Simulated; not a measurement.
Records of electronic-structure calculations.

### The stack of 1T-SnS2 under 1T-HfS2, upper layer turned by 180° under a gate

The cell holds 6 atoms: 4 S, 1 Sn and 1 Hf. Its edges and angles: a = 3.640 Å, b = 3.640 Å, c = 46.842 Å, α = 90.0°, β = 90.0°, γ = 120.0°. Regions: layer 1: 1T-SnS2, 3 atoms (2 S and 1 Sn); layer 2: 1T-HfS2, 3 atoms (2 S and 1 Hf). Vacuum lies along c.

```yaml
method: plane-wave DFT, PBE-D3(BJ), built-in PAW (and 1 further level or step)
program: unnamed code
settings_of_one_run: cutoff 420 eV, 48×48×1 k-mesh, Fermi-Dirac occupations, smearing width 0.02585 eV, 2 layers, stack of 1T-SnS2 under 1T-HfS2, upper layer turned by 180°, gates one, above, added electrons 0, PAW set soft 2, distance from the layer to a gate 6 Å
cost: 10 runs, 35 min in all on 4 threads of Arm Neoverse V1, shared host (the runs of this entry)
notes: The program’s warnings: xc potential rough in thin density. Spin-orbit coupling is left out, which matters for the bands of elements this heavy.
gap_with_uncharged_gates: 1.17 eV
gate_voltage_at_6x1e13_holes_per_cm2: -6.28 V
gate_voltage_at_6x1e13_electrons_per_cm2: +6.16 V
total_capacitance_near_4x1e13_holes_per_cm2: 1.69 µF/cm²
```

Putting 6×10¹³ holes per cm² on the layer takes -6.28 V on the gate; how far the Fermi level moves against the bands is taken for single layers without spin and with an even electron count alone. Between the first holes and the first electrons the voltage runs over 2.07 V: the drop across the plates for that charge, plus the way of the Fermi level through the region of the 1.17 eV gap. The zero of the voltage lies where the smearing puts the uncharged Fermi level.

[Logs are printed without paths, hosts, clocks, repeated set-up lines and the standing remarks that a program may print on its own settings, such as how far it seeks lower states.]

[Hosts, paths, dates, database ids (printed as entryN), source tags and the programs' standing remarks are cut or masked in the printed files.]

[Maps of the electrostatic potential energy from the program leave out the sawtooth potential of an applied field or a dipole correction, so their vacuum need not be flat; planar profiles and work functions include it.]
